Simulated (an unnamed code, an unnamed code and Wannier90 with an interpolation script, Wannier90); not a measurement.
# AlH3 (R-3c): what limits a Wannier interpolation of GW, part 2 of 3

How do the Wannier model and the GW settings move the interpolated bands of AlH3 (R-3c)?

Wannier90 4.0.3; maximally localised Wannier functions from the overlaps of LDA states (plane waves, PAW). Known limits of the many-body steps: not at the basis limit; coarse k mesh.

So far. Step 3 (Wannier model on 8×8×8, by Wannier90): Near the gap the model misses directly solved bands by 6.2 meV r.m.s. and by 50 meV at most in the window tested. This tests the starting bands, not the corrections carried with them.

**4. Wannier model on 8×8×8, by the program's own minimiser**

This step: maximally localised Wannier functions, LDA, plane waves, PAW.

input.yaml reads:

```yaml
crystal:
  lattice:
    - [2.22465, 1.2844022764, 3.9345666667]
    - [-2.22465, 1.2844022764, 3.9345666667]
    - [0.0, -2.5688045527, 3.9345666667]
  atoms:
    - { symbol: Al, position: [0.0, 0.0, 0.0] }
    - { symbol: Al, position: [0.5, 0.5, 0.5] }
    - { symbol: H, position: [0.878, 0.622, 0.25] }
    - { symbol: H, position: [0.25, 0.878, 0.622] }
    - { symbol: H, position: [0.622, 0.25, 0.878] }
    - { symbol: H, position: [0.122, 0.378, 0.75] }
    - { symbol: H, position: [0.75, 0.122, 0.378] }
    - { symbol: H, position: [0.378, 0.75, 0.122] }
kpoints:
  mp_grid: { grid: [4, 4, 4] }
hamiltonian:
  xc: lda
scf:
  occupations: { method: fixed }
  n_extra_bands: 35
output:
  wannier:
    kmesh: [8, 8, 8]
    projections:
      - { species: Al, l: s, shell: 3 }
      - { species: Al, l: p, shell: 3 }
      - { species: H, l: s, shell: 1 }
    minimise: true
    write_hr: true
    seedname: w
    conv_tol: 1.0e-06
    max_iter: 20000
    stability_check: false
    disentanglement:
      window: [-7.94, 21.75]
      frozen_window: [-7.94, 6.3]
      conv_tol: 1.0e-08
```

Started as:

```console
dft run input.yaml --threads 8 --pin off --max-ram 18432MiB --backend cpu --events-out ev --progress --plain --runs-dir out
```

Numbers of over 12 decimals in the logs are rounded to 6 here.

The program printed:

```text
scf.n_extra_bands = 35 over 6 filled bands (N_el = 12.0): the run solves 41 bands
Engine: dft, aarch64-unknown-linux-gnu
Pseudopotentials: kind: paw
Pseudopotential: Al, paw, valence charge 3, recommended cutoff 420 eV (normal), Al.paw
Pseudopotential: H, paw, valence charge 1, recommended cutoff 420 eV (normal), H.paw
Functional definition: SPW92
  exchange = slater_x
  correlation = pw_c
Crystal: 8 atoms, lattice volume = 67.454 Å³
Basis set: ecut = 420 eV, 1309 PW (Γ)
Bands: 41, of which v1, the nominal top of the filled ones, is band 6 counted from 1 (5 counted from 0)
Symmetry: 12 space group operations
Space group: R-3c (ITA 167), of the structure as read, at distance tolerance 4.1e-5 Å
k-points: 13 of 64
Non-local potential: Al, projectors of the file, l = 0: 2, l = 1: 2, l = 2: 1
Non-local potential: H, projectors of the file, l = 0: 2, l = 1: 1
PAW form: soft (Blöchl's): semilocal exchange-correlation on the pseudo side does not see the compensation charge
PAW frozen core: Al, regenerated for the run's functional, and the local potential with it (the file was generated under x = pbe(κ = 0.804, μ = 0.219515), c = pbe(β = 0.066725))
PAW one-centre angular grid: Al, 110 points (default); XC on 64 Gauss nodes
PAW one-centre angular grid: H, 110 points (default); XC on 64 Gauss nodes
Initial density: superposition of atomic densities (neutral atoms: chi_scale 0, normalization atom), corrected by the library's trained network
Initial wavefunctions: pseudopotential atomic-orbital guess
Functional: x = slater, c = lda
[...]
E_local      = -91.371063  (includes V_loc(G=0)·N_el)
  E_nonlocal   = 29.127442
  E_hartree    = 22.799401
  E_xc         = -132.074294
  E_vxc        = -128.402119  (∫ρ·V_xc dr)
  E_paw        = -889.346250  (= ΣΔE_a)
  E_vpaw       = -11.603581  (= ΣTr[D̂ρ^β])
  E_aug_tail   = -0.007369  (compensation charges beyond the density's cutoff)
  E_ewald      = -189.159750
  E_core_change = 0.111433  (= ΣΔE_core)
  E_smearing   = -0.000000  (= −TS)
  E_closure    = 0.000000  (closes the sum)
  Σ components = -1119.633212   (vs F -1119.633212, Δ=0.00e0)
--- Band table (eV; the first three rows and the last of 13) ---
  k-point 0: bands = [... 2 lower, -0.7450, -0.7450, 0.9856, 0.9856, 2.9986, 6.6506, 6.7334, 6.7334, ... 31 higher]
  k-point 1: bands = [... 2 lower, -1.1473, -0.8346, 0.2945, 0.5465, 4.0613, 5.8269, 6.7124, 7.2199, ... 31 higher]
  k-point 2: bands = [... 2 lower, -0.6921, -0.6921, -0.3537, -0.3537, 4.7160, 4.7160, 8.4512, 8.4512, ... 31 higher]
  k-point 12: bands = [... 2 lower, -0.2340, -0.2340, -0.2340, -0.2340, 5.5886, 5.5886, 9.2020, 9.2020, ... 31 higher]
Wannier search: line search 1 of at most 20000: gauge-dependent spread (as the search counts it) 26.7164374 Å², largest recent change 8.2e0 Å² against conv_tol 1.0e-6 Å², 0 stops escaped
Wannier search: line search 100 of at most 20000: gauge-dependent spread (as the search counts it) 3.0481808 Å², largest recent change 3.3e-4 Å² against conv_tol 1.0e-6 Å², 0 stops escaped
Wannier search: line search 200 of at most 20000: gauge-dependent spread (as the search counts it) 3.0412118 Å², largest recent change 8.0e-6 Å² against conv_tol 1.0e-6 Å², 0 stops escaped
WARN: <dir> 68 periodic images of 68 elements of H(R) lie 4.88e-4 to 1.95e-3 Å beyond their element's nearest image, near the 9.77e-4 Å window within which an element is shared among its images; whether they share it moves the interpolated H(k) by 1.8e-3 eV (Frobenius norm, root mean square over the Brillouin zone); at the model's own mesh points H(k) does not change
[key lines of the parts left out:]
SCF converged after 6 iterations
Free energy (F): -1119.633212 eV
Fermi energy:    1.034421 eV
```

Run time: 22 s. Hardware: 8 threads of Arm Neoverse V1, shared host; peak memory 0.74 GiB; 2.6 min of CPU time.

Numbers from this step:

| Property | Result |
| --- | --- |
| gauge-invariant spread | 21.07 Å² |
| diagonal spread | 0.01909 Å² |
| off-diagonal spread | 3.022 Å² |
| total spread | 24.11 Å² |
| least projectability | 0.002319 |
| localisation steps | 262 |
| disentanglement steps | 5318 |
| r.m.s. interpolation error | 0.004741 eV |
| r.m.s. error near the gap | 0.006593 eV |

Near the gap the model misses directly solved bands by 6.6 meV r.m.s. and by 50 meV at most in the window tested. This tests the starting bands, not the corrections carried with them.

Frozen up to 5.25 eV; above it the model need not follow the bands. Electronic bands along the path, in eV, zero at the valence-band top; v1 is the highest filled band, c1 the lowest empty one:

```csv
point,v4,v3,v2,v1,c1,c2,c3,c4
Γ,-1.80,-1.80,-0.07,-0.07,1.95,5.77,5.80,6.06
halfway,-1.71,-1.71,-0.52,-0.52,3.51,5.96,6.40,6.63
T,-1.28,-1.28,-1.28,-1.28,4.54,4.54,8.30,8.67
halfway,-2.90,-2.90,-0.63,-0.63,5.52,5.54,7.84,7.94
H2,-4.04,-4.04,-0.72,-0.72,5.90,5.97,8.69,9.00
jump to H0,-4.04,-4.04,-0.72,-0.72,5.87,5.98,8.76,9.05
halfway,-2.91,-2.91,-1.08,-1.08,5.09,5.10,7.49,7.76
L,-1.74,-1.74,-1.40,-1.40,3.67,3.67,7.77,8.36
halfway,-2.20,-1.89,-0.76,-0.50,3.01,4.78,5.97,6.62
Γ,-1.80,-1.80,-0.07,-0.07,1.95,5.77,5.80,6.06
halfway,-2.91,-1.62,-1.24,-0.70,3.48,5.03,6.43,6.79
S0,-4.28,-2.85,-2.17,-0.11,6.31,6.41,7.08,9.21
jump to S2,-4.28,-2.85,-2.17,-0.11,6.22,6.28,6.91,9.24
halfway,-4.44,-3.14,-2.67,-0.01,5.39,7.35,7.59,8.76
F,-3.75,-3.24,-3.11,-0.07,5.33,7.67,8.00,8.08
halfway,-2.69,-2.58,-1.96,-0.02,4.13,5.76,6.60,6.97
Γ,-1.80,-1.80,-0.07,-0.07,1.95,5.77,5.80,6.06
```

The same for Kohn-Sham, solved directly:

```csv
point,v4,v3,v2,v1,c1,c2,c3,c4
Γ,-1.80,-1.80,-0.07,-0.07,1.95,5.60,5.68,5.68
T,-1.28,-1.28,-1.28,-1.28,4.54,4.54,8.15,8.15
H2,-4.04,-4.04,-0.72,-0.72,5.64,5.64,8.11,8.11
H0,-4.04,-4.04,-0.72,-0.72,5.64,5.64,8.11,8.11
L,-1.74,-1.74,-1.40,-1.40,3.67,3.67,7.40,7.40
Γ,-1.80,-1.80,-0.07,-0.07,1.95,5.60,5.68,5.68
S0,-4.28,-2.85,-2.17,-0.11,5.88,6.09,6.51,8.41
S2,-4.28,-2.85,-2.17,-0.11,5.88,6.09,6.51,8.41
F,-3.75,-3.24,-3.11,-0.07,5.29,7.31,7.55,7.65
Γ,-1.80,-1.80,-0.07,-0.07,1.95,5.60,5.68,5.68
```

**5. Wannier model on 4×4×4, by Wannier90**

This step: maximally localised Wannier functions from the overlaps of LDA states (plane waves, PAW).

w.win reads:

```
num_iter = 1200
conv_tol = 1.0e-8
conv_window = 5
dis_num_iter = 4000
dis_conv_tol = 1.0e-8
dis_mix_ratio = 0.7
write_hr = true
use_ws_distance = false
num_print_cycles = 50
! dft wannier90 interface
! projections by site (counted from 0) and shell: 0 3S, 1 3S, 0 3P, 1 3P, 2 1S, 3 1S, 4 1S, 5 1S, 6 1S, 7 1S
! states of the run's bands (counted from 1): 1-26
num_bands = 26
num_wann  = 14
dis_win_min = -7.94
dis_win_max = 21.75
dis_froz_min = -7.94
dis_froz_max = 6.3
guiding_centres = true
ws_search_size = 3 2 2

begin unit_cell_cart
Ang
        2.224650000012095       1.2844022763763505       3.9345666666945593
       -2.224650000012095       1.2844022763763505       3.9345666666945593
                      0.0       -2.568804552702701       3.9345666667108814
end unit_cell_cart

begin atoms_frac
Al                       0.0                      0.0                      0.0
Al                       0.5                      0.5                      0.5
H                      0.878                    0.622                     0.25
H                       0.25                    0.878                    0.622
H                      0.622                     0.25                    0.878
H                      0.122                    0.378                     0.75
H                       0.75                    0.122                    0.378
H                      0.378                     0.75                    0.122
end atoms_frac

mp_grid = 4 4 4

[... the mesh's points ...]
```

Started as:

```console
OMP_NUM_THREADS=1 mpirun -n 8 wannier90.x w > wannier90.x.log
```

The program printed:

```text
[banner, memory and clock lines left out]
TEM
                                    ------

                              Lattice Vectors (Ang)
                    a_1     2.224650   1.284402   3.934567
                    a_2    -2.224650   1.284402   3.934567
                    a_3     0.000000  -2.568805   3.934567

                   Unit Cell Volume:      67.45450  (Ang^3)

                        Reciprocal-Space Vectors (Ang^-1)
                    b_1     1.412174   0.815319   0.532306
                    b_2    -1.412174   0.815319   0.532306
                    b_3     0.000000  -1.630638   0.532306

 *----------------------------------------------------------------------------*
 |   Site       Fractional Coordinate          Cartesian Coordinate (Ang)     |
 +----------------------------------------------------------------------------+
 | al   1   0.00000   0.00000   0.00000   |    0.00000   0.00000   0.00000    |
 | al   2   0.50000   0.50000   0.50000   |    0.00000   0.00000   5.90185    |
 | h    1   0.87800   0.62200   0.25000   |    0.56951   1.28440   6.88549    |
 | h    2   0.25000   0.87800   0.62200   |   -1.39708  -0.14899   6.88549    |
 | h    3   0.62200   0.25000   0.87800   |    0.82757  -1.13541   6.88549    |
 | h    4   0.12200   0.37800   0.75000   |   -0.56951  -1.28440   4.91821    |
 | h    5   0.75000   0.12200   0.37800   |    1.39708   0.14899   4.91821    |
 | h    6   0.37800   0.75000   0.12200   |   -0.82757   1.13541   4.91821    |
 *----------------------------------------------------------------------------*
                                ------------
                                K-POINT GRID
                                ------------

             Grid size =  4 x  4 x  4      Total points =   64

[...]
Delta: O_D= -0.6685875E-06 O_OD= -0.3627507E-05 O_TOT= -0.4296094E-05 <-- DLTA
 Cycle:   1200
[...]
Sum of centres and spreads ( -0.000221, -0.004322, 59.026296 )    24.99107008

   1200    -0.388E-05     0.0019852679       24.9910700830       2.97  <-- CONV
        O_D=      0.0163944 O_OD=      4.5875516 O_TOT=     24.9910701 <-- SPRD
 Delta: O_D= -0.1655432E-05 O_OD= -0.2227340E-05 O_TOT= -0.3882772E-05 <-- DLTA
 Final State
[...]
WF centre and spread   13  (  1.445200,  0.062730,  4.920225 )     1.17679029
  WF centre and spread   14  ( -0.776838,  1.220409,  4.920198 )     1.17826989
  Sum of centres and spreads ( -0.000221, -0.004322, 59.026296 )    24.99107008

         Spreads (Ang^2)       Omega I      =    20.387124040
        ================       Omega D      =     0.016394433
                               Omega OD     =     4.587551610
    Final Spread (Ang^2)       Omega Total  =    24.991070083

 Writing checkpoint file w.chk... done

 *---------------------------------------------------------------------------*
 |                               PLOTTING                                    |
 *---------------------------------------------------------------------------*

 All done: wannier90 exiting
```

Frozen up to 5.25 eV; above it the model need not follow the bands. Electronic bands along the path, in eV, zero at the valence-band top; v1 is the highest filled band, c1 the lowest empty one:

```csv
point,v4,v3,v2,v1,c1,c2,c3,c4
Γ,-1.80,-1.80,-0.07,-0.07,1.95,5.68,5.68,6.86
halfway,-1.71,-1.71,-0.52,-0.52,3.51,6.03,6.47,6.47
T,-1.28,-1.28,-1.28,-1.28,4.54,4.54,8.90,8.90
halfway,-2.91,-2.91,-0.63,-0.63,5.72,5.72,8.14,8.15
H2,-4.04,-4.04,-0.72,-0.72,6.25,6.25,8.60,8.60
jump to H0,-4.04,-4.04,-0.72,-0.72,6.25,6.26,8.60,8.60
halfway,-2.89,-2.88,-1.09,-1.08,5.21,5.21,8.25,8.26
L,-1.74,-1.74,-1.40,-1.40,3.67,3.67,8.47,8.47
halfway,-2.20,-1.89,-0.76,-0.50,3.01,4.78,6.71,7.25
Γ,-1.80,-1.80,-0.07,-0.07,1.95,5.68,5.68,6.86
halfway,-2.88,-1.65,-1.23,-0.71,3.49,5.51,6.72,7.85
S0,-4.33,-2.84,-2.15,-0.08,6.16,6.74,8.21,8.69
jump to S2,-4.34,-2.85,-2.15,-0.08,6.16,6.74,8.22,8.68
halfway,-4.42,-3.14,-2.68,0.01,6.73,7.20,7.96,9.35
F,-3.75,-3.24,-3.11,-0.07,6.71,7.63,7.66,9.72
halfway,-2.69,-2.58,-1.96,-0.02,4.13,6.58,6.87,7.16
Γ,-1.80,-1.80,-0.07,-0.07,1.95,5.68,5.68,6.86
```

The same for Kohn-Sham, solved directly:

```csv
point,v4,v3,v2,v1,c1,c2,c3,c4
Γ,-1.80,-1.80,-0.07,-0.07,1.95,5.60,5.68,5.68
T,-1.28,-1.28,-1.28,-1.28,4.54,4.54,8.15,8.15
H2,-4.04,-4.04,-0.72,-0.72,5.64,5.64,8.11,8.11
H0,-4.04,-4.04,-0.72,-0.72,5.64,5.64,8.11,8.11
L,-1.74,-1.74,-1.40,-1.40,3.67,3.67,7.40,7.40
Γ,-1.80,-1.80,-0.07,-0.07,1.95,5.60,5.68,5.68
S0,-4.28,-2.85,-2.17,-0.11,5.88,6.09,6.51,8.41
S2,-4.28,-2.85,-2.17,-0.11,5.88,6.09,6.51,8.41
F,-3.75,-3.24,-3.11,-0.07,5.29,7.31,7.55,7.65
Γ,-1.80,-1.80,-0.07,-0.07,1.95,5.60,5.68,5.68
```

The loop ended before it converged.

**6. G0W0: 4×4×4 mesh, 281 empty bands, screening to 150 eV**

Now the one-shot GW correction: screening in the RPA, then the self-energy of the levels asked for.

This step: G0W0 on LDA, plane waves, PAW.

input.yaml, the sections that differ from step 4:

```yaml
scf:
  occupations: { method: fixed }
gw:
  n_empty_bands: 281
  ecut_chi: 150.0
  qp_bands: [v6, c2]
  screening: { model: contour_deformation }
# crystal, kpoints, hamiltonian: as in step 4
# output: removed
```

Started as:

```console
dft run input.yaml --threads 8 --pin off --max-ram 18432MiB --backend cpu --events-out ev --progress --plain --runs-dir out
```

The program printed:

```text
[...]
Crystal: 8 atoms, lattice volume = 67.454 Å³
Basis set: ecut = 420 eV, 1309 PW (Γ)
Bands: 14, of which v1, the nominal top of the filled ones, is band 6 counted from 1 (5 counted from 0)
Symmetry: 12 space group operations
[...]
k-points: 13 of 64
[...]
0     8      6.6506    -3.6460    -4.2186    -8.5273  0.8064     7.3185     7.3133  root
[...]
12     5     -0.2340   -15.8491     2.4863   -12.0651  0.7576    -1.5590    -1.5317  root
    12     6     -0.2340   -15.8491     2.4863   -12.0651  0.7576    -1.5590    -1.5317  root
    12     7      5.5886    -6.0527    -4.1346   -11.0462  0.7986     6.4558     6.4474  root
    12     8      5.5886    -6.0527    -4.1346   -11.0462  0.7986     6.4558     6.4474  root
[key lines of the parts left out:]
SCF converged after 6 iterations
Free energy (F): -1119.633212 eV
Fermi energy:    1.034421 eV
```

Wall time 47 s (8 threads); peak memory 1.3 GiB; 5.9 min of CPU time.

The G0W0 gap on the mesh is 4.213 eV.

[end of part 2 of 3]

[Paths, hosts, dates, memory and timing lines, banners, echoed tables and standing remarks are left out of the program output.]

[Logs are printed without paths, hosts, clocks, repeated set-up lines and the standing remarks that a program may print on its own settings, such as how far it seeks lower states.]

[Runs of the session that timed out or met a known fault of the program may be left out.]

[Hosts, paths, dates, database ids (printed as entryN), source tags and the programs' standing remarks are cut or masked in the printed files.]
